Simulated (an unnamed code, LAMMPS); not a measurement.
# A ladder of settings on amorphous polyacrylonitrile (as short chains C14N4H18) at 360 K (108 atoms), part 2 of 3

Aim: see how far forces, energy, pressure and gap of amorphous polyacrylonitrile (as short chains C14N4H18) at 360 K (108 atoms) move when the settings change, and what each change costs. A setting counts as converged where the r.m.s. difference of forces stays under 1 % of the r.m.s. force.

unnamed code; Kohn-Sham DFT, PBE+D4, PAW (set soft_2), plane waves.

The cell: 42 C, 12 N and 54 H. The network of contacts between molecules at the start is that of the classical potential that made the cell. The density was typed from a rule of thumb and may lie off the real one at this temperature. Sampling is at Γ alone, for a cell whose shortest periodic width is 10 Å.

So far. Step 3 (Plane-wave single point): The r.m.s. force component of 0.97 eV/Å and the pressure of 1.2 GPa set the scale for the differences below.

## (4) Functional revPBE+D4

This functional strengthens the gradient correction of exchange, which tends to weaken binding against PBE. Besides, the parameters of the dispersion term change with the functional.

This step: Kohn-Sham DFT, revPBE+D4, PAW (set soft_2), plane waves (unnamed code).

input.yaml reads:

```yaml
crystal:
  lattice:
    - [10.34621, 0.0, 0.0]
    - [0.0, 10.34621, 0.0]
    - [0.0, 0.0, 10.34621]
  atoms:
    [... the 108 atom lines of step 3 ...]
kpoints:
  mp_grid: { grid: [1, 1, 1] }
hamiltonian:
  xc: revpbe
  dispersion: d4
scf:
  occupations: { method: fermi_dirac, width: 0.025 }
output:
  forces: true
  stress: true
  populations: true
  dos:
    method: { smearing: { sigma: 0.1 } }
    de: 0.1
    projected: { site_lists: { C: [C], H: [H], "N": ["N"] } }
  eigenvalues: true
```

The run is started by

```sh
> dft run input.yaml --threads 4 --pin off --max-ram 8192MiB --backend cpu --events-out ev --progress --plain --runs-dir out
```

Numbers of over 12 decimals in the logs are rounded to 6 here.

The log of the run:

```text
[...]
Crystal: 108 atoms, lattice volume = 1107.500 Å³
Basis set: ecut = 420 eV, 21631 PW (Γ), exchange–correlation on 144×144×144 points (8 copies of the dense FFT grid, shifted against one another)
Bands: 249, of which v1, the nominal top of the filled ones, is band 141 counted from 1 (140 counted from 0)
Symmetry: 1 space group operations
[...]
k-points: 1
[...]
SCF iter   1: F=—  HF=-16073.674639 eV  |F-HF|=—  |Δ(HF+E_count)|=         —  Δρ=6.50e-3  dr2=5.94e-1  ethr=1.77e-3  ⟨swp⟩=6.0  Hψ=1153  notcnv=0  defer=29
[...]
SCF iter   9: F=—  HF=-16073.656467 eV  |F-HF|=—  |Δ(HF+E_count)|=   5.10e-7  Δρ=5.68e-6  dr2=3.26e-7  ethr=2.96e-9  ⟨swp⟩=2.0  Hψ=283  notcnv=0  defer=103
SCF iter  10: F=-16073.656468 eV  HF=-16073.656468 eV  |F-HF|=4.96e-9  |Δ(HF+E_count)|=   3.70e-7  Δρ=2.45e-6  dr2=7.64e-8  ethr=3.55e-11  ⟨swp⟩=14.0  Hψ=1529  notcnv=0
SCF 1 converged in 10 iterations: F = -16073.656468 eV  dr2 = 7.64e-8
[...]
SCF converged after 10 iterations
Free energy (F): -16073.656468 eV
[...]
Internal energy: -16073.656468 eV  (E = F + TS)
E sigma→0 (E₀):  -16073.656468 eV
Fermi energy:    1.382767 eV
[...]
Σ components = -16073.656468   (vs F -16073.656468, Δ=0.00e0)
--- Forces (eV/Å), atoms counted from 1 ---
  atom   1  C      0.33192988    -0.66749262    -0.48277421
  atom   2  C     -0.73023109    -0.57824508    -0.92864066
  atom   3  C      0.65900762    -0.80160387    -0.45593444
  atom   4  C     -3.20902566     2.76042741    -3.75911636
[...]
atom 108  H      0.94336442    -1.10778739    -1.03522899
  max |Σ_I F_I| component: 1.88e-4 eV/Å
--- Stress (GPa, compression-positive) ---
        0.558364      -1.213066       0.715443
       -1.213066       1.439240      -1.126851
        0.715444      -1.126850       2.304201
  P = ⅓ Tr σ = 1.4339 GPa (14.339 kbar)
--- Band table (eV) ---
[...]
--- Löwdin populations: 108 sites ---
  site symbol       q [e]
     0      C      4.4325
     1      C      4.2423
     2      C      4.1224
[...]
107      H      0.8209
  spilling = 0.012628 (of n_electrons = 282.000000)
```

Wall time 11 s (4 threads of Arm Neoverse V2, shared host); peak memory 1.1 GiB; 41 s of CPU time.

Forces differ from the reference by 67 meV/Å r.m.s., 6.9 % of their size; the pressure by +0.21 GPa and the gap by +0.11 eV.

## (5) Functional PBE0+D4

PBE0 mixes in a quarter of exact exchange at all ranges. Besides, the parameters of the dispersion term change with the functional.

This step: Kohn-Sham DFT, PBE0+D4, PAW (set soft_2), plane waves (unnamed code).

Changes to input.yaml since step 4:

```diff
@@ -10,3 +10,3 @@
 hamiltonian:
-  xc: revpbe
+  xc: pbe0
   dispersion: d4
@@ -17,3 +17,3 @@
   stress: true
-  populations: true
+  populations: intrinsic
   dos:
```

The log of the run:

```text
Warning: output.stress: scf.convergence.dr2_threshold = 1e-7 eV (the SCF's general default) is looser than the 1.6e-9 eV advised for a printed stress (1e-10 eV for each atom of the cell: 108, of which 16 are counted). What an SCF threshold leaves in a stress goes as its square root, and in the free energy as the threshold itself, and one threshold admits the most on a small cell: [...]
Warning: output.stress: scf.exx.energy_threshold = 1e-6 eV is looser than the 1.6e-7 eV advised for a stress under a hybrid functional (1e-8 eV for each atom of the cell: 108, of which 16 are counted). Every SCF of the exchange loop can meet its threshold on dr2 while the loop round them stops early: [...]
[...]
Crystal: 108 atoms, lattice volume = 1107.500 Å³
Basis set: ecut = 420 eV, 21631 PW (Γ), exchange–correlation on 144×144×144 points (8 copies of the dense FFT grid, shifted against one another)
Bands: 249, of which v1, the nominal top of the filled ones, is band 141 counted from 1 (140 counted from 0)
Symmetry: 1 space group operations
[...]
k-points: 1
[...]
SCF iter   1: F=—  HF=-16005.392892 eV  |F-HF|=—  |Δ(HF+E_count)|=         —  Δρ=5.17e-3  dr2=4.42e-1  ethr=1.77e-3  ⟨swp⟩=11.0  Hψ=1392  notcnv=0
[...]
SCF iter   5: F=-16005.360596 eV  HF=-16005.360929 eV  |F-HF|=3.33e-4  |Δ(HF+E_count)|=   3.43e-3  Δρ=3.11e-4  dr2=1.07e-3  ethr=1.29e-6  ⟨swp⟩=3.0  Hψ=483  notcnv=0
SCF 1 stopped early in 5 iterations: F = -16005.360596 eV  dr2 = 1.07e-3
[...]
Exchange kernel: α = 0.2500, full range, Wigner–Seitz truncation, v(0) = 3668.6430 eV·Å³, q-mesh 1×1×1, nearest image of the exchange supercell L = 10.35 Å, pair-density grid 50×50×50, without the augmentation charges, whose exchange is taken in its separable form (sized by the pseudopotential files, 72×72×72 at the most)
Frozen-core exchange: fock
SCF iter   1: F=—  HF=-16009.212109 eV  |F-HF|=—  |Δ(HF+E_count)|=         —  Δρ=5.82e-3  dr2=2.18e-1  ethr=3.78e-6  ⟨swp⟩=12.0  Hψ=1403  notcnv=0
[...]
SCF iter   7: F=—  HF=-16009.226904 eV  |F-HF|=—  |Δ(HF+E_count)|=   9.00e-5  Δρ=6.60e-5  dr2=8.24e-5  ethr=7.09e-8  ⟨swp⟩=3.0  Hψ=465  notcnv=0
SCF iter   8: F=-16009.226888 eV  HF=-16009.226889 eV  |F-HF|=8.52e-7  |Δ(HF+E_count)|=   1.44e-5  Δρ=1.71e-5  dr2=1.49e-5  ethr=2.21e-8  ⟨swp⟩=3.0  Hψ=443  notcnv=0
SCF 2 stopped early in 8 iterations: F = -16009.226888 eV  dr2 = 1.49e-5
  Residual-converged pass: ⟨swp⟩=4.0  Hψ=576  notcnv=0  max |occ|·‖R‖ = 3.8e-6 eV (tolerance 6.7e-6 eV)  dr2=1.50e-5  dr2_onsite=7.51e-8  max |Δocc| = 0.0e0
[...]
hybrid outer 1: dexx = +9.891e-2 eV, tail = 6.59e-5 eV
[...]
Frozen-core exchange: fock
SCF iter   1: F=—  HF=-16009.226681 eV  |F-HF|=—  |Δ(HF+E_count)|=         —  Δρ=4.36e-5  dr2=2.86e-5  ethr=1.17e-7  ⟨swp⟩=9.0  Hψ=740  notcnv=0
[...]
SCF iter   5: F=—  HF=-16009.226677 eV  |F-HF|=—  |Δ(HF+E_count)|=   3.67e-8  Δρ=1.54e-6  dr2=2.00e-8  ethr=1.26e-11  ⟨swp⟩=9.0  Hψ=674  notcnv=0
SCF iter   6: F=-16009.226677 eV  HF=-16009.226677 eV  |F-HF|=8.11e-10  |Δ(HF+E_count)|=   3.95e-9  Δρ=4.21e-7  dr2=2.57e-9  ethr=6.29e-12  ⟨swp⟩=3.0  Hψ=397  notcnv=0
SCF 3 converged in 6 iterations: F = -16009.226677 eV  dr2 = 2.57e-9
[...]
hybrid outer 2: dexx = +1.805e-6 eV, tail = 9.57e-9 eV, Δε = 1.17e-3 eV (about 1.74e-5 eV left of the loop's levels), ΔF = 8.09e-3 eV/Å (tail 5.57e-4)
hybrid SCF converged: 2 outer / 14 inner (+5 warm-up), last move |dexx| = 1.80e-6 eV, tail = 9.57e-9 eV
Stability not checked: this state was not tested for a lower state beside it, because the functional holds exact exchange (a hybrid, or Hartree-Fock), whose exchange loop this test does not read (fock_operator; see scf.lower_state_search)
Free energy (F): -16009.226677 eV
Frozen-core exchange: fock
[...]
Internal energy: -16009.226677 eV  (E = F + TS)
E sigma→0 (E₀):  -16009.226677 eV
Fermi energy:    1.026772 eV
[...]
Σ components = -16009.226677   (vs F -16009.226677, Δ=1.82e-12)
--- Forces (eV/Å), atoms counted from 1 ---
  atom   1  C      0.29335317    -0.65295832    -0.43136065
  atom   2  C     -0.74803810    -0.77060855    -0.97624092
  atom   3  C      0.60553672    -0.68271490    -0.45896274
  atom   4  C     -2.10190082     2.26243380    -2.94439022
[...]
atom 108  H      0.90965600    -0.92873211    -0.98776631
  max |Σ_I F_I| component: 2.16e-4 eV/Å
--- Stress (GPa, compression-positive) ---
       -2.293842      -0.952592       0.908271
       -0.952592      -1.344200      -1.626864
        0.908272      -1.626864      -0.709775
  P = ⅓ Tr σ = -1.4493 GPa (-14.493 kbar)
--- Band table (eV) ---
[...]
--- intrinsic populations: 108 sites ---
  site symbol       q [e]
     0      C      4.4968
     1      C      4.2928
     2      C      4.1702
[...]
107      H      0.8336
  spilling = 0.000000 (of n_electrons = 282.000000)
```

It took 1.8 min on 4 threads; peak memory 2.4 GiB.

The program notes that the exchange threshold is loose for the stress and the SCF threshold is loose for the stress.

Forces differ from the reference by 428 meV/Å r.m.s., 44 % of their size; the pressure by -2.7 GPa and the gap by +2.3 eV. It took 1.8 min and 19 cycles; the reference's time can't be set against it, since the two runs asked for unlike analyses.

## (6) Support functions high

The cell is solved in localised support functions.

This step: Kohn-Sham DFT, PBE+D4, PAW (set soft_2), localised support functions (high) (unnamed code).

input.yaml, the sections that differ from step 5:

```yaml
hamiltonian:
  xc: pbe
  dispersion: d4
scf:
  occupations: { method: fermi_dirac, width: 0.025 }
  eigensolver: { kind: { support_functions: { accuracy: high } } }
  max_iter: 150
output:
  forces: true
  stress: true
  populations: true
  dos:
    method: { smearing: { sigma: 0.08 } }
    de: 0.1
    projected: { site_lists: { C: [C], H: [H], "N": ["N"] } }
  eigenvalues: true
# crystal, kpoints: as in step 5
```

The log of the run:

```text
Warning: scf.eigensolver.kind.support_functions: disabling space-group detection — the functions' gradient is summed over unrotated k-points, so no spatial operation reduces the k-mesh or symmetrises the density; time reversal is kept, so that k and −k are solved as one point where they differ and the mesh holds both, and exact exchange and, on two spinor components, a DFT+U term hold to it where the run has them: [...]
settings of this run that can trade accuracy for cost: scf.eigensolver.kind.support_functions [...]
[...]
Crystal: 108 atoms, lattice volume = 1107.500 Å³
Basis set: ecut = 420 eV, 21631 PW (Γ), exchange–correlation on 180×180×180 points (8 copies of the dense FFT grid, shifted against one another)
Bands: 170, of which v1, the nominal top of the filled ones, is band 141 counted from 1 (140 counted from 0)
Symmetry: 1 space group operations
k-points: 1
[...]
SCF iter   1: F=—  HF=-16036.343598 eV  |F-HF|=—  |Δ(HF+E_count)|=         —  Δρ=1.10e-1  dr2=1.49e2  ethr=1.00e-1
[...]
SCF iter  18: F=—  HF=-16006.290004 eV  |F-HF|=—  |Δ(HF+E_count)|=   9.82e-5  Δρ=6.00e-7  dr2=6.17e-9  ethr=5.13e-12  κ⁻¹=1.8e-4(r=7)
SCF iter  19: F=-16006.290072 eV  HF=-16006.290072 eV  |F-HF|=3.73e-10  |Δ(HF+E_count)|=   6.84e-5  Δρ=2.78e-7  dr2=1.51e-9  ethr=2.19e-12
SCF 1 converged in 19 iterations: F = -16006.290775 eV  dr2 = 1.51e-9
[...]
output.dos: on the support functions the solved levels are converged up to 3.724 eV from the Fermi level, so that the curves end at 3.199 eV, below the run's highest bands: a larger scf.n_extra_bands or scf.max_iter (beside forces or a stress its default or more) can extend them
SCF converged after 19 iterations
[...]
Free energy (F): -16006.290775 eV
[...]
Internal energy: -16006.290775 eV  (E = F + TS)
E sigma→0 (E₀):  -16006.290775 eV
Fermi energy:    1.240304 eV
[...]
Σ components = -16006.290775   (vs F -16006.290775, Δ=0.00e0)
--- Forces (eV/Å), atoms counted from 1 ---
  atom   1  C      0.28628605    -0.62173361    -0.35931776
  atom   2  C     -0.72728368    -0.70309485    -1.02026260
  atom   3  C      0.69927300    -0.72434775    -0.33151494
  atom   4  C     -3.09432985     2.70439497    -3.67991514
[...]
atom 108  H      0.93191269    -1.14274810    -1.04334054
  max |Σ_I F_I| component: 2.32e-4 eV/Å
--- Stress (GPa, compression-positive) ---
        0.328904      -1.155527       0.756769
       -1.155527       1.181367      -1.202565
        0.756770      -1.202564       2.062980
  P = ⅓ Tr σ = 1.1911 GPa (11.911 kbar)
--- Band table (eV) ---
[...]
--- Löwdin populations: 108 sites ---
  site symbol       q [e]
     0      C      4.4426
     1      C      4.2477
     2      C      4.1255
[...]
107      H      0.8205
  spilling = 0.012167 (of n_electrons = 282.000000)
[...]
```

It took 4.2 min on 4 threads; peak memory 5 GiB; 16 min of CPU time.

The program notes that the band table was not solved further than the SCF left it and it switched symmetry off.

Keys that differ from the reference: support_functions.accuracy = "high" and scf.max_iter = 150.

Forces differ from the reference by 6.5 meV/Å r.m.s., 0.67 % of their size, within a tolerance of 1 %; the energy by -3.7 meV/atom and the pressure by -0.036 GPa. It took 4.2 min and 19 cycles; the reference's time can't be set against it, since the two runs asked for unlike analyses.

## (7) Norm-conserving potentials (1240 eV)

Another set of potentials is tried, to see how much of the result hangs on them. Both sets freeze the same number of core electrons. Besides, the cutoff goes from 420 to 1240 eV.

This step: Kohn-Sham DFT, PBE+D4, norm-conserving pseudopotentials, plane waves (unnamed code).

Changes to input.yaml since step 6:

```diff
@@ -12,6 +12,5 @@
   dispersion: d4
+  pseudopotentials: { kind: nc }
 scf:
   occupations: { method: fermi_dirac, width: 0.025 }
-  eigensolver: { kind: { support_functions: { accuracy: high } } }
-  max_iter: 150
 output:
```

The log of the run:

```text
[...]
Crystal: 108 atoms, lattice volume = 1107.500 Å³
Basis set: ecut = 1240 eV, 109931 PW (Γ), exchange–correlation on 240×240×240 points (8 copies of the dense FFT grid, shifted against one another)
Bands: 249, of which v1, the nominal top of the filled ones, is band 141 counted from 1 (140 counted from 0)
Symmetry: 1 space group operations
[...]
k-points: 1
[...]
SCF iter   1: F=—  HF=-11343.193108 eV  |F-HF|=—  |Δ(HF+E_count)|=         —  Δρ=1.21e-1  dr2=1.65e2  ethr=3.10e-3  ⟨swp⟩=7.0  Hψ=1407  notcnv=0  defer=74
[...]
SCF iter  12: F=—  HF=-11282.194959 eV  |F-HF|=—  |Δ(HF+E_count)|=   8.81e-8  Δρ=7.61e-6  dr2=7.75e-7  ethr=4.23e-10  ⟨swp⟩=3.0  Hψ=287  notcnv=0  defer=104
SCF iter  13: F=-11282.194959 eV  HF=-11282.194959 eV  |F-HF|=2.48e-8  |Δ(HF+E_count)|=   1.76e-7  Δρ=1.61e-6  dr2=3.67e-8  ethr=3.55e-11  ⟨swp⟩=22.0  Hψ=2587  notcnv=0
SCF 1 converged in 13 iterations: F = -11282.194959 eV  dr2 = 3.67e-8
SCF converged after 13 iterations
Free energy (F): -11282.194959 eV
[...]
Internal energy: -11282.194959 eV  (E = F + TS)
E sigma→0 (E₀):  -11282.194959 eV
Fermi energy:    1.246084 eV
[...]
Σ components = -11282.194959   (vs F -11282.194959, Δ=0.00e0)
--- Forces (eV/Å), atoms counted from 1 ---
  atom   1  C      0.28564963    -0.62104141    -0.35785604
  atom   2  C     -0.72053580    -0.70800738    -1.02147741
  atom   3  C      0.71161153    -0.73270772    -0.31419613
  atom   4  C     -3.14387413     2.73556400    -3.72483307
[...]
atom 108  H      0.93007311    -1.13640566    -1.04134274
  max |Σ_I F_I| component: 1.32e-4 eV/Å
--- Stress (GPa, compression-positive) ---
        0.298275      -1.152389       0.761933
       -1.152389       1.147503      -1.217494
        0.761933      -1.217494       2.028853
  P = ⅓ Tr σ = 1.1582 GPa (11.582 kbar)
--- Band table (eV) ---
[...]
--- Löwdin populations: 108 sites ---
  site symbol       q [e]
     0      C      4.4166
     1      C      4.2298
     2      C      4.1164
[...]
107      H      0.8282
  spilling = 0.012787 (of n_electrons = 282.000000)
```

The job ended after 46 s (4 threads; peak memory 3.9 GiB).

Forces differ from the reference by 10 meV/Å r.m.s., 1.1 % of their size; the pressure by -0.069 GPa. It took 46 s and 13 cycles; the reference's time can't be set against it, since the two runs asked for unlike analyses.

## (8) A run with a doubtful setting

The input is spoilt on purpose; the run shows how that looks.

This step: Kohn-Sham DFT, PBE+D4, PAW (set soft_2), localised support functions (medium) (unnamed code).

input.yaml, the sections that differ from step 7:

```yaml
hamiltonian:
  xc: pbe
  dispersion: d4
scf:
  occupations: { method: fermi_dirac, width: 0.025 }
  eigensolver: { kind: { support_functions: { accuracy: medium, radius: 2.0 } } }
  max_iter: 50
output:
  forces: true
# crystal, kpoints: as in step 7
```

The log of the run:

```text
Warning: scf.eigensolver.kind.support_functions: disabling space-group detection — the functions' gradient is summed over unrotated k-points, so no spatial operation reduces the k-mesh or symmetrises the density; time reversal is kept, so that k and −k are solved as one point where they differ and the mesh holds both, and exact exchange and, on two spinor components, a DFT+U term hold to it where the run has them: [...]
settings of this run that can trade accuracy for cost: scf.eigensolver.kind.support_functions [...]
Engine: dft, aarch64-unknown-linux-gnu
Pseudopotentials: kind: paw
Pseudopotential: C, paw, valence charge 4, recommended cutoff 420 eV (normal), C.paw
Pseudopotential: N, paw, valence charge 5, recommended cutoff 420 eV (normal), N.paw
Pseudopotential: H, paw, valence charge 1, recommended cutoff 420 eV (normal), H.paw
[... 5 lines on functional and potentials left out ...]
Error: SCF: the radius of support functions is under 3.22 Å, the least for these sites at the functions' level (scf.eigensolver.kind.support_functions.accuracy). Use scf.eigensolver.kind: auto, or type scf.eigensolver.kind.support_functions.radius at least as long, [...]
```

Run time: 3.2 s. Hardware: 4 threads; peak memory 0.23 GiB.

The program refuses radii under 3.22 Å for these atoms at this level.

## (9) Cost against change

Each row is set against the plane-wave reference (Kohn-Sham DFT, PBE+D4, PAW (set soft_2), plane waves; r.m.s. force component 0.971 eV/Å). Energies are set beside the reference only for runs with its functional, potentials and electron count. Times are for 4 threads of Arm Neoverse V2, shared host. The reference's time includes ELF and grids, which some other runs skip.

| run | Δ force, r.m.s. (meV/Å) | share of r.m.s. force (%) | Δ energy (meV/atom) | Δ pressure (GPa) | Δ gap (eV) | cycles | time | host memory (GiB) |
| --- | --- | --- | --- | --- | --- | --- | --- | --- |
| reference | - | - | - | - | - | 10 | 11 s | 1.1 |
| functional revPBE+D4 | 66.8 | 6.88 | - | 0.207 | 0.112 | 10 | 11 s | 1.1 |
| functional PBE0+D4 | 428 | 44.1 | - | -2.68 | 2.26 | 19 | 1.8 min | 2.4 |
| support functions high | 6.47 | 0.666 | -3.71 | -0.0356 | -2.0e-4 | 19 | 4.2 min | 5.0 |
| norm-conserving potentials (1240 eV) | 10.4 | 1.07 | - | -0.0685 | -0.004 | 13 | 46 s | 3.9 |

(Part 2 of 3 ends here.)

[Logs are printed without paths, hosts, clocks, repeated set-up lines and the standing remarks that a program may print on its own settings, such as how far it seeks lower states.]

[Hosts, paths, dates, database ids (printed as entryN), source tags and the programs' standing remarks are cut or masked in the printed files.]
